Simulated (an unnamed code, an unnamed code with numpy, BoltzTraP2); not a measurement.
## LaAgS2 (invented, alpha-NaFeO2 type): |S| of electrons against n = N_ionised, fitted and tested on a withheld row

System: LaAgS2 (invented, alpha-NaFeO2 type), 1 Ag, 1 La and 2 S in the cell, space group R-3m. Cell as run: a = 6.056, b = 6.056, c = 6.056 Å, angles 40.6, 40.6, 40.6°, 4 atoms. From the study “What limits the mobility in LaAgS2 (invented, alpha-NaFeO2 type)”.

Method: DFT LDA, scalar-relativistic, plane waves, PAW (unnamed code). Settings shared by all rows: cutoff 420 eV. The relaxation-time mobilities include in-scattering, computed again from the inputs after a first pass without it. The continuum model cannot tell whether a carrier traps itself on a few atoms, as holes do in many halides and oxides. Two models stand side by side: the polaron model dresses the carrier and counts polar modes alone, while the relaxation-time model keeps the bare mass and adds acoustic and impurity scattering, so their mobilities need not agree. Hellwarth's formula also reads low where kT is well under the phonon energy, by about 3kT/2ħω. These are closed-form models on parabolic, isotropic bands, good for trends.

Parabolic valleys; elastic rates added, polar scattering with in-scattering (Rode's ladder).

Results; the value marked ? is withheld:

| n = N_ionised (cm⁻³) | \|S\| of electrons (μV/K) |
| --- | --- |
| 1.000e15 | ? |
| 1.000e16 | 980 |
| 1.000e17 | 782 |
| 1.000e18 | 585 |
| 1.000e19 | 393 |
| 1.000e20 | 213 |

Q: What |S| of electrons should the row at n = N_ionised = 1.000e15 cm⁻³ hold? Fit a suitable law to the other rows.

**Law.** For a non-degenerate semiconductor the Seebeck coefficient moves by (k/e) ln 10 = 198 μV/K for each decade of carriers, a straight line in log10 n. Only rows with |S| over 200 μV/K (a picked bound, near the onset of degeneracy) and past any maximum of |S| are used. In symbols, S = c0 + c1 log10 n, with |S| of electrons in μV/K.

**Fit.** Least squares on 5 rows: the means are 18 for log10 n and 590.6 for the value; the sums about the means are Sxx = 10 and Sxy = -1923. So c1 = Sxy/Sxx = -192.3 and c0 = 590.6 − c1 × 18 = 4052.

| n = N_ionised (cm⁻³) | log10 n | computed | fit | computed − fit |
| --- | --- | --- | --- | --- |
| 1.000e16 | 16 | 980 | 975.2 | 4.8 |
| 1.000e17 | 17 | 782 | 782.9 | -0.9 |
| 1.000e18 | 18 | 585 | 590.6 | -5.6 |
| 1.000e19 | 19 | 393 | 398.3 | -5.3 |
| 1.000e20 | 20 | 213 | 206.0 | 7.0 |

The slope is -192 μV/K a decade, 97 % of the non-degenerate 198.

**Prediction.** At n = N_ionised = 1.000e15 cm⁻³, log10 n = 15, so the law predicts 1167.5 μV/K. The computed value is 1178 μV/K, 10.5 above the prediction (0.9 % of it). The row lies beyond the fitted rows, so this is an extrapolation. The miss is 2 times the rms residual of the fit, 5.1.

Wall times in the study that this comes from, which may hold more runs than are used here (LDA, LaAgS2, 4 atoms), all on 2 threads of Intel Xeon at 2.60GHz (Ice Lake), shared host:

| program | run | k-mesh | cutoff | dense mesh | runs | wall time |
| --- | --- | --- | --- | --- | --- | --- |
| unnamed code | SCF | 6×6×6 | 420 eV | – | 2 | 1.9 s each |
| unnamed code | cell relaxation | 9×9×9 | 420 eV | – | 3 | 8.4 to 40 s each |
| unnamed code | SCF | 9×9×9 | 420 eV | – | 1 | 6.6 s |
| unnamed code | SCF, dense-mesh levels and bands, from a saved state | 9×9×9 | 420 eV | 18×18×18 | 1 | 17 s |
| unnamed code | SCF and states at listed k-points, from a saved state | 9×9×9 | 420 eV | – | 3 | 4.7 to 9 s each |
| BoltzTraP2 | BoltzTraP2 interpolation and integration | – | – | 18×18×18 | 1 | 8.9 s |
| unnamed code | relaxation of atoms and states at listed k-points | 6×6×6 | 420 eV | – | 6 | 5.5 to 14 s each |
| unnamed code | DFPT phonons | 9×9×9 | 420 eV | – | 1 | 4.9 min |

[Hosts, paths, dates, database ids (printed as entryN), source tags and the programs' standing remarks are cut or masked in the printed files.]
